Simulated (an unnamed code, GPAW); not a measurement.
## Screening of a field by 2H-NbSSe under Y2NS2 MXene, AA

Wanted: the out-of-plane polarisability of 2H-NbSSe under Y2NS2 MXene, AA.

Program: GPAW 26.7.0 and the unnamed code. Level of theory: unnamed-code plane waves; layer without images along its normal, relaxation of atoms and in-plane cell, with D3(BJ) dispersion, in the first sound run; inputs show where later runs differ. Results are calculated unless marked as measured.

## Step 1: The starting structure

The cell holds 8 atoms: 1 Se, 1 Nb, 3 S, 2 Y and 1 N. Its edges and angles: a = 3.406 Å, b = 3.406 Å, c = 27.024 Å, α = 90.0°, β = 90.0°, γ = 120.0°. Regions: layer 1: 2H-NbSSe, 3 atoms (1 Se, 1 Nb and 1 S); layer 2: Y2NS2 MXene, 5 atoms (2 S, 2 Y and 1 N). Vacuum lies along c.

## Step 2: Relaxation

The atoms are relaxed first, since the surface dipole, and with it the work function, follows the positions of the outer layers.

input.yaml

```yaml
crystal:
  lattice:
    - [3.40563, 0.0, 0.0]
    - [-1.702815, 2.9493620959, 0.0]
    - [0.0, 0.0, 27.0238291964]
  atoms:
    - { symbol: Se, position: [0.3333333333, 0.6666666667, 0.2590306484] }
    - { symbol: Nb, position: [0.0, 0.0, 0.3273008784] }
    - { symbol: S, position: [0.3333333333, 0.6666666667, 0.3871684391] }
    - { symbol: S, position: [0.3333333333, 0.6666666667, 0.4981815741] }
    - { symbol: "Y", position: [0.6666666667, 0.3333333333, 0.5698408588] }
    - { symbol: "N", position: [0.0, 0.0, 0.6195754629] }
    - { symbol: "Y", position: [0.3333333333, 0.6666666667, 0.6693100669] }
    - { symbol: S, position: [0.6666666667, 0.3333333333, 0.7409693516] }
  periodic: [true, true, false]
kpoints:
  mp_grid: { grid: [9, 9, 1] }
hamiltonian:
  xc: pbe
  dispersion: d3bj
scf:
  occupations: { method: fermi_dirac, width: 0.05 }
relax:
  f_tol: 0.01
  max_steps: 90
  cell: {}
```

Run with:

```console
dft run input.yaml --threads 4 --pin off --max-ram 8192MiB --backend cpu --events-out ev --progress --plain --runs-dir out
```

Numbers of over 12 decimals in the logs are rounded to 6 here.

The program printed:

```text
Warning: crystal.periodic: the lattice vector that does not repeat stood 0.000° off the slab's normal, 27.024 Å along it as the deck builds it. The run solves the slab on a vector along the normal, 49.848 Å long, with every atom where it was (on the deck's vector they left 14.00 Å outside them, and the widest stretch free of ions among them is 3.00 Å). A fractional position that the run reports is one of the run's ce [...]
crystal.periodic: the lattice vector that does not repeat stood 0.000° off the slab's normal, 27.024 Å along it as the deck builds it. The run solves the slab on a vector along the normal, 49.848 Å long, with every atom where it was (on the deck's vector they left 14.00 Å outside them, and the widest stretch free of ions among them is 3.00 Å). A fractional position that the run reports is one of the run's cell, which [...]
Engine: dft, x86_64-unknown-linux-gnu
Pseudopotentials: kind: paw
Pseudopotential: Se, paw, valence charge 16, recommended cutoff 420 eV (normal), Se.paw
Pseudopotential: Nb, paw, valence charge 13, recommended cutoff 420 eV (normal), Nb.paw
Pseudopotential: S, paw, valence charge 6, recommended cutoff 420 eV (normal), S.paw
Pseudopotential: Y, paw, valence charge 11, recommended cutoff 420 eV (normal), Y.paw
Pseudopotential: N, paw, valence charge 5, recommended cutoff 420 eV (normal), N.paw
Functional definition: PBE
  parameter kappa = 0.804
  parameter beta = 0.066725
  exchange = pbe_x(kappa = kappa, mu = beta*pi^2/3)
  correlation = pbe_c(beta = beta)
Crystal: 8 atoms, lattice volume = 500.692 Å³
Basis set: ecut = 420 eV, 9791 PW (Γ), exchange–correlation on 48×48×720 points (8 copies of the dense FFT grid, shifted against one another)
Bands: 45, of which v1, the nominal top of the filled ones, is band 37 counted from 1 (36 counted from 0)
Symmetry: 6 space group operations
Space group: P3m1 (ITA 156), of the structure as read, at distance tolerance 7.9e-5 Å
k-points: 12 of 81 (time reversal used)
Non-local potential: Se, projectors of the file, l = 0: 2, l = 1: 2, l = 2: 3, l = 3: 1
Non-local potential: Nb, projectors of the file, l = 0: 3, l = 1: 2, l = 2: 2, l = 3: 1
Non-local potential: S, projectors of the file, l = 0: 2, l = 1: 2, l = 2: 2
Non-local potential: Y, projectors of the file, l = 0: 3, l = 1: 2, l = 2: 2, l = 3: 1
Non-local potential: N, projectors of the file, l = 0: 2, l = 1: 2, l = 2: 1
PAW form: soft (Blöchl's): semilocal exchange-correlation on the pseudo side does not see the compensation charge
PAW one-centre angular grid: Se, 590 points (default); XC on 64 Gauss nodes
PAW one-centre angular grid: Nb, 590 points (default); XC on 64 Gauss nodes
PAW one-centre angular grid: S, 110 points (default); XC on 64 Gauss nodes
PAW one-centre angular grid: Y, 590 points (default); XC on 64 Gauss nodes
PAW one-centre angular grid: N, 110 points (default); XC on 64 Gauss nodes
Initial density: superposition of atomic densities (neutral atoms: chi_scale 0, normalization atom), corrected by the library's trained network
Initial wavefunctions: pseudopotential atomic-orbital guess
Functional: x = pbe(κ = 0.804, μ = 0.219515), c = pbe(β = 0.066725)
SCF iter   1: F=—  HF=-20820.308893 eV  |F-HF|=—  |Δ(HF+E_count)|=         —  Δρ=8.92e-3  dr2=2.84e1  ethr=1.77e-3  ⟨swp⟩=12.3  Hψ=3357  notcnv=0  defer=6
preconditioner: auto → LDOS  [metal: Δε(μ)=0.089 eV  Ē_g=7.229 eV  σ=0.050 eV  W_gap=0.41  n_scr=30 (ndim 8)  ℏωp=10.5 eV  f_vac=0.667  D(μ)=5.08/eV (n_scr^D=20)  β→1.0]
SCF iter   2: F=—  HF=-20820.139594 eV  |F-HF|=—  |Δ(HF+E_count)|=   1.69e-1  Δρ=4.64e-3  dr2=1.28e0  ethr=1.77e-3  ⟨swp⟩=3.3  Hψ=902  notcnv=0  defer=21
SCF iter   3: F=—  HF=-20820.089912 eV  |F-HF|=—  |Δ(HF+E_count)|=   4.97e-2  Δρ=8.81e-4  dr2=3.72e-2  ethr=1.73e-3  ⟨swp⟩=2.2  Hψ=738  notcnv=0  defer=21
SCF iter   4: F=—  HF=-20820.092495 eV  |F-HF|=—  |Δ(HF+E_count)|=   2.58e-3  Δρ=3.45e-4  dr2=7.86e-4  ethr=5.03e-5  ⟨swp⟩=3.0  Hψ=946  notcnv=0  defer=21
SCF iter   5: F=—  HF=-20820.092752 eV  |F-HF|=—  |Δ(HF+E_count)|=   2.57e-4  Δρ=1.97e-4  dr2=1.32e-3  ethr=1.06e-6  ⟨swp⟩=3.0  Hψ=1174  notcnv=0  defer=21
SCF iter   6: F=—  HF=-20820.092740 eV  |F-HF|=—  |Δ(HF+E_count)|=   1.14e-5  Δρ=5.65e-5  dr2=5.67e-5  ethr=1.06e-6  ⟨swp⟩=3.0  Hψ=791  notcnv=0  defer=21
SCF iter   7: F=—  HF=-20820.092438 eV  |F-HF|=—  |Δ(HF+E_count)|=   3.02e-4  Δρ=2.19e-5  dr2=1.23e-5  ethr=7.66e-8  ⟨swp⟩=3.0  Hψ=929  notcnv=0  defer=21
SCF iter   8: F=—  HF=-20820.092439 eV  |F-HF|=—  |Δ(HF+E_count)|=   4.73e-7  Δρ=8.52e-6  dr2=1.26e-6  ethr=1.66e-8  ⟨swp⟩=2.8  Hψ=868  notcnv=0  defer=21
SCF iter   9: F=—  HF=-20820.092439 eV  |F-HF|=—  |Δ(HF+E_count)|=   2.69e-7  Δρ=2.68e-6  dr2=4.10e-7  ethr=1.70e-9  ⟨swp⟩=3.1  Hψ=987  notcnv=0  defer=21
SCF iter  10: F=-20820.092439 eV  HF=-20820.092439 eV  |F-HF|=3.87e-8  |Δ(HF+E_count)|=   4.50e-8  Δρ=1.03e-6  dr2=5.91e-8  ethr=1.35e-10  ⟨swp⟩=5.0  Hψ=2516  notcnv=0
SCF 1 converged in 10 iterations: F = -20820.092439 eV  dr2 = 5.91e-8
  greatest PAW one-centre occupation: 1.000 electrons in one spin orbital (limit 2), on the Se atom at site 0 (counted from 0), in its partial waves of l = 2
relax step   1: F+E_penalty+E_count = -20820.09243895 eV  Δ(F+E_penalty+E_count) = +0.000e0 eV  max|allowed force component| = 2.223e0 eV/Å  Δτ_max = 0.0000 Å  P = +4.150 N/m  Ω = 500.692 Å³  fix = [c, alpha, beta]  reactions: c +0.000 N/m  (10 SCF iters, dr2 threshold 1.00e-7 eV, accepted)
Crystal: 8 atoms, lattice volume = 511.445 Å³
Basis set: ecut = 420 eV, 9935 PW (Γ), exchange–correlation on 48×48×720 points (8 copies of the dense FFT grid, shifted against one another)
Initial density: handed on by an earlier stage of this run
Initial wavefunctions: those handed on with the density
SCF iter   1: F=—  HF=-20820.741798 eV  |F-HF|=—  |Δ(HF+E_count)|=         —  Δρ=1.08e-2  dr2=1.31e1  ethr=3.10e-3  ⟨swp⟩=12.9  Hψ=2701  notcnv=0  defer=7
preconditioner: auto → LDOS  [metal: Δε(μ)=0.019 eV  Ē_g=7.497 eV  σ=0.050 eV  W_gap=0.09  n_scr=30 (ndim 8)  ℏωp=10.4 eV  f_vac=0.673  D(μ)=6.71/eV (n_scr^D=24)  β→1.0]
SCF iter   2: F=—  HF=-20820.576678 eV  |F-HF|=—  |Δ(HF+E_count)|=   1.65e-1  Δρ=4.84e-3  dr2=6.85e-1  ethr=3.10e-3  ⟨swp⟩=3.0  Hψ=969  notcnv=0  defer=22
SCF iter   3: F=—  HF=-20820.518202 eV  |F-HF|=—  |Δ(HF+E_count)|=   5.85e-2  Δρ=2.56e-3  dr2=7.84e-2  ethr=9.26e-4  ⟨swp⟩=3.0  Hψ=1032  notcnv=0  defer=22
SCF iter   4: F=—  HF=-20820.510216 eV  |F-HF|=—  |Δ(HF+E_count)|=   7.99e-3  Δρ=9.68e-4  dr2=1.69e-2  ethr=1.06e-4  ⟨swp⟩=2.5  Hψ=801  notcnv=0  defer=22
[...]
relax step  14: F+E_penalty+E_count = -20821.12947175 eV  Δ(F+E_penalty+E_count) = -2.441e-2 eV  max|allowed force component| = 4.516e-1 eV/Å  Δτ_max = 0.0475 Å  P = +0.748 N/m  Ω = 557.429 Å³  energy of the carried Pulay correction = -6.313e-3 eV  fix = [c, alpha, beta]  reactions: c +0.000 N/m  (15 SCF iters, accepted)
relax step  15: F+E_penalty+E_count = -20821.13976438 eV  Δ(F+E_penalty+E_count) = -1.029e-2 eV  max|allowed force component| = 1.133e-1 eV/Å  Δτ_max = 0.0379 Å  P = -0.367 N/m  Ω = 564.116 Å³  energy of the carried Pulay correction = -7.013e-3 eV  fix = [c, alpha, beta]  reactions: c -0.000 N/m  (9 SCF iters, dr2 threshold 8.00e-7 eV, accepted)
relax step  16: F+E_penalty+E_count = -20821.14067656 eV  Δ(F+E_penalty+E_count) = -9.122e-4 eV  max|allowed force component| = 8.073e-2 eV/Å  Δτ_max = 0.0178 Å  P = +0.083 N/m  Ω = 562.266 Å³  energy of the carried Pulay correction = -6.820e-3 eV  fix = [c, alpha, beta]  reactions: c +0.000 N/m  (7 SCF iters, dr2 threshold 8.00e-7 eV, accepted)
relax step  17: F+E_penalty+E_count = -20821.14117955 eV  Δ(F+E_penalty+E_count) = -5.030e-4 eV  max|allowed force component| = 1.980e-2 eV/Å  Δτ_max = 0.0107 Å  P = +0.151 N/m  Ω = 562.034 Å³  energy of the carried Pulay correction = -6.796e-3 eV  fix = [c, alpha, beta]  reactions: c +0.000 N/m  (8 SCF iters, dr2 threshold 4.07e-7 eV, accepted)
relax step  18: F+E_penalty+E_count = -20821.14119406 eV  Δ(F+E_penalty+E_count) = -1.451e-5 eV  max|allowed force component| = 6.282e-3 eV/Å  Δτ_max = 0.0011 Å  P = -0.016 N/m  Ω = 562.568 Å³  energy of the carried Pulay correction = -6.852e-3 eV  fix = [c, alpha, beta]  reactions: c -0.000 N/m  (7 SCF iters, dr2 threshold 2.45e-8 eV, accepted)
relax step  19: F+E_penalty+E_count = -20821.15512853 eV  Δ(F+E_penalty+E_count) = -1.393e-2 eV  max|allowed force component| = 6.307e-3 eV/Å  Δτ_max = 0.0000 Å  P = +0.190 N/m  Ω = 562.568 Å³  fix = [c, alpha, beta]  reactions: c +0.000 N/m  stress off target by 1.90e-1 N/m on what of the cell is left free  SCF on the basis re-selected at this cell (its energy is not comparable with the rows above)  (12 SCF iters)
relax step  20: F+E_penalty+E_count = -20821.15515232 eV  Δ(F+E_penalty+E_count) = -2.380e-5 eV  max|allowed force component| = 5.594e-3 eV/Å  Δτ_max = 0.0032 Å  P = +0.020 N/m  Ω = 563.373 Å³  energy of the carried Pulay correction = -9.030e-5 eV  fix = [c, alpha, beta]  reactions: c +0.000 N/m  (8 SCF iters, dr2 threshold 1.70e-8 eV, accepted)
iter 1 solved again at ethr=8.79e-8 eV; its pass at ethr=3.10e-3 eV (dr2=6.51e-5 eV) is discarded
SCF iter   1: F=—  HF=-20821.153697 eV  |F-HF|=—  |Δ(HF+E_count)|=         —  Δρ=4.21e-5  dr2=2.14e-7  ethr=8.79e-8  ⟨swp⟩=6.8  Hψ=6193  notcnv=0
preconditioner: auto → Resta (q_TF=auto, 1.945 Å⁻¹)  ε∞=2.6  [insulator: Δε(μ)=0.588 eV  Ē_g=7.882 eV  σ=0.050 eV  W_gap=0.99  n_scr=30 (ndim 8)  ℏωp=9.9 eV  f_vac=0.706  D(μ)=0.02/eV (n_scr^D=0)  ε∞_Penn≈2.6  vacuum switching on, ρ_ref=4.5e-3 e/Å³]
SCF iter   2: F=—  HF=-20821.154700 eV  |F-HF|=—  |Δ(HF+E_count)|=   1.00e-3  Δρ=2.11e-5  dr2=5.51e-8  ethr=2.89e-10  ⟨swp⟩=4.1  Hψ=1484  notcnv=0
SCF iter   3: F=—  HF=-20821.155244 eV  |F-HF|=—  |Δ(HF+E_count)|=   5.44e-4  Δρ=1.47e-6  dr2=4.49e-8  ethr=7.45e-11  ⟨swp⟩=4.0  Hψ=1059  notcnv=0
SCF iter   4: F=—  HF=-20821.155251 eV  |F-HF|=—  |Δ(HF+E_count)|=   6.66e-6  Δρ=5.85e-7  dr2=1.09e-8  ethr=6.07e-11  ⟨swp⟩=2.4  Hψ=663  notcnv=0
SCF iter   5: F=—  HF=-20821.155252 eV  |F-HF|=—  |Δ(HF+E_count)|=   1.83e-6  Δρ=2.20e-7  dr2=5.04e-10  ethr=1.47e-11  ⟨swp⟩=2.2  Hψ=675  notcnv=0
SCF iter   6: F=—  HF=-20821.155253 eV  |F-HF|=—  |Δ(HF+E_count)|=   4.09e-7  Δρ=1.03e-7  dr2=1.17e-10  ethr=1.00e-12  ⟨swp⟩=3.2  Hψ=1056  notcnv=0
SCF iter   7: F=—  HF=-20821.155253 eV  |F-HF|=—  |Δ(HF+E_count)|=   3.42e-8  Δρ=5.71e-8  dr2=5.73e-11  ethr=1.00e-12  ⟨swp⟩=1.9  Hψ=668  notcnv=0
SCF iter   8: F=—  HF=-20821.155253 eV  |F-HF|=—  |Δ(HF+E_count)|=   1.27e-9  Δρ=2.44e-8  dr2=1.54e-11  ethr=1.00e-12  ⟨swp⟩=1.5  Hψ=579  notcnv=0
SCF iter   9: F=-20821.155253 eV  HF=-20821.155253 eV  |F-HF|=4.25e-9  |Δ(HF+E_count)|=   4.00e-9  Δρ=2.23e-8  dr2=7.79e-12  ethr=1.00e-12  ⟨swp⟩=9.2  Hψ=3070  notcnv=0
SCF 21 converged in 9 iterations: F = -20821.155253 eV  dr2 = 7.79e-12
relax step  21: F+E_penalty+E_count = -20821.15525283 eV  Δ(F+E_penalty+E_count) = -1.005e-4 eV  max|allowed force component| = 5.574e-3 eV/Å  Δτ_max = 0.0000 Å  P = +0.021 N/m  Ω = 563.373 Å³  fix = [c, alpha, beta]  reactions: c +0.000 N/m  stress off target by 2.06e-2 N/m on what of the cell is left free  SCF on the basis re-selected at this cell (its energy is not comparable with the rows above)  (9 SCF iters)
basis re-selected at this cell: Δ(F+E_penalty+E_count) = -1.005e-4 eV, ΔP = +0.000 N/m vs the last step (what re-selecting the basis moved, of the pressure what is left beyond the Pulay correction that the steps carried, after the strain that the cell walked since its last selection, with what the two solves' SCF thresholds leave and, on support functions, any second-order correction that the steps lacked; it is no m [...]
SCF converged after 9 iterations
Free energy (F): -20821.155253 eV
Harris-Foulkes:  -20821.155253 eV  (|F-HF|=4.25e-9)
Internal energy: -20821.154793 eV  (E = F + TS)
E sigma→0 (E₀):  -20821.155023 eV
Entropy (-TS):   -0.000460 eV (-0.058 meV/atom)
Fermi energy:    -5.863261 eV
--- Per-component energies (eV) ---
  E_band       = -1856.669122
  E_kinetic    = 1580.639954
  E_local      = -354976.421491  (includes V_loc(G=0)·N_el)
  E_nonlocal   = -245.690199
  E_hartree    = 176433.867719
  E_xc         = -982.669925
  E_vxc        = -1054.414742  (∫ρ·V_xc dr)
  E_paw        = -12563.268223  (= ΣΔE_a)
  E_vpaw       = -28.518304  (= ΣTr[D̂ρ^β])
  E_aug_tail   = -0.000474  (compensation charges beyond the density's cutoff)
  E_ewald      = 169934.992397
  E_disp       = -2.604549  (pairwise vdW)
  E_smearing   = -0.000460  (= −TS)
  E_closure    = -0.000000  (closes the sum)
  Σ components = -20821.155253   (vs F -20821.155253, Δ=0.00e0)
--- Forces (eV/Å), atoms counted from 1 ---
  atom   1  Se     0.00000000    -0.00000000     0.00019988
  atom   2  Nb     0.00000000    -0.00000000     0.00557424
  atom   3  S      0.00000000    -0.00000000    -0.00206361
  atom   4  S      0.00000000     0.00000000    -0.00342432
  atom   5  Y     -0.00000000    -0.00000000     0.00144732
  atom   6  N     -0.00000000     0.00000000    -0.00049746
  atom   7  Y      0.00000000    -0.00000000    -0.00276895
  atom   8  S      0.00000000    -0.00000000     0.00153305
  max |Σ_I F_I| component: 1.46e-7 eV/Å
--- 2D stress c σ (N/m, compression-positive) ---
        0.020570       0.000000      -0.000000
        0.000000       0.020570      -0.000000
       -0.000000      -0.000000       0.000000
  P = ½ c Tr σ = 0.0206 N/m
--- Relaxed structure (19 steps of the walk, 17 accepted, 2 SCFs on fresh bases) ---
  F+E_penalty+E_count = -20821.15525283 eV   max|allowed force component| = 5.574e-3 eV/Å   (the final SCF, on the basis selected at the relaxed cell)
  cell:  # Å, volume = 563.3734 Å³
    - [3.612522, 7.65653257240846e-18, 0]
    - [-1.806261, 3.128536, 0]
    - [0, 0, 49.847658]
  atoms:
    - { symbol: Se, position: [0.333333, 0.666667, 0.162527] }
    - { symbol: Nb, position: [1.0609262672585342e-17, -2.3129646347434505e-17, 0.195355] }
    - { symbol: S, position: [0.333333, 0.666667, 0.221993] }
    - { symbol: S, position: [0.333333, 0.666667, 0.264466] }
    - { symbol: Y, position: [0.666667, 0.333333, 0.300021] }
    - { symbol: N, position: [-4.108767151367975e-17, -2.3129646347434843e-17, 0.321992] }
    - { symbol: Y, position: [0.333333, 0.666667, 0.355762] }
    - { symbol: S, position: [0.666667, 0.333333, 0.385094] }
```

Run time: 2.3 min. Hardware: 4 threads of Intel Xeon Platinum 8375C at 2.90GHz (Ice Lake), shared host; peak memory 1.2 GiB.

Step by step:

| step | energy less that of the first step (eV) | largest force component (eV/Å) | volume (Å³) |
| --- | --- | --- | --- |
| 1 | 0.0000 | 2.2225 | 500.69 |
| 2 | -0.4163 | 1.2914 | 511.45 |
| 3 | -0.5233 | 0.8752 | 547.68 |
| 4 | -0.6484 | 0.1935 | 533.52 |
| 5 | -0.6536 | 0.1390 | 534.25 |
| 6 | -0.6804 | 0.2541 | 538.78 |
| 7 | -0.6891 | 0.2449 | 540.72 |
| 8 | -0.7743 | 0.3185 | 547.47 |
| 9 | -0.8973 | 0.8643 | 553.40 |
| 10 | -0.9457 | 1.7011 | 564.91 |
| 11 | -0.2198 | 2.7610 | 588.55 |
| 12 | -1.0126 | 0.9115 | 565.15 |
| 13 | -0.9840 | 0.9074 | 554.32 |
| 14 | -1.0370 | 0.4516 | 557.43 |
| 15 | -1.0473 | 0.1133 | 564.12 |
| 16 | -1.0482 | 0.0807 | 562.27 |
| 17 | -1.0487 | 0.0198 | 562.03 |
| 18 | -1.0488 | 0.0063 | 562.57 |
| 19* | -1.0627 | 0.0063 | 562.57 |
| 20 | -1.0627 | 0.0056 | 563.37 |
| 21* | -1.0628 | 0.0056 | 563.37 |

Relaxation steps marked * repeat the geometry before them on a plane-wave basis chosen anew for their cell, so energy and pressure can jump there. Relaxation steps 11, 13 were tried and not accepted.

Forces are held to the 6 operations that the run works with; a distortion that breaks them can't arise in this run.

| cell as run | before | after | change |
| --- | --- | --- | --- |
| a (Å) | 3.406 | 3.613 | +6.1 % |
| b (Å) | 3.406 | 3.613 | +6.1 % |

The atoms that moved most (Å, along periodic axes as changes of fractional coordinates times the final cell, across vacuum about the mean position):

| atom | dx | dy | dz | length |
| --- | --- | --- | --- | --- |
| Se1 | 0.000 | 0.000 | 1.102 | 1.102 |
| Nb2 | 0.000 | 0.000 | 0.893 | 0.893 |
| S8 | 0.000 | 0.000 | -0.828 | 0.828 |
| N6 | 0.000 | 0.000 | -0.693 | 0.693 |
| S3 | 0.000 | 0.000 | 0.603 | 0.603 |
| Y5 | 0.000 | 0.000 | -0.444 | 0.444 |
| Y7 | 0.000 | 0.000 | -0.353 | 0.353 |
| S4 | 0.000 | 0.000 | -0.280 | 0.280 |

This step gave:

```
free energy         : -20821.1553 eV
gap by band count   : 0.5884 eV
symmetry operations : 6
```

The relaxation lowered the energy of the cell by 1.06 eV.

(Part 1 of 3 ends here.)

[Logs are printed without paths, hosts, clocks, repeated set-up lines and the standing remarks that a program may print on its own settings, such as how far it seeks lower states.]

[Hosts, paths, dates, database ids (printed as entryN), source tags and the programs' standing remarks are cut or masked in the printed files.]
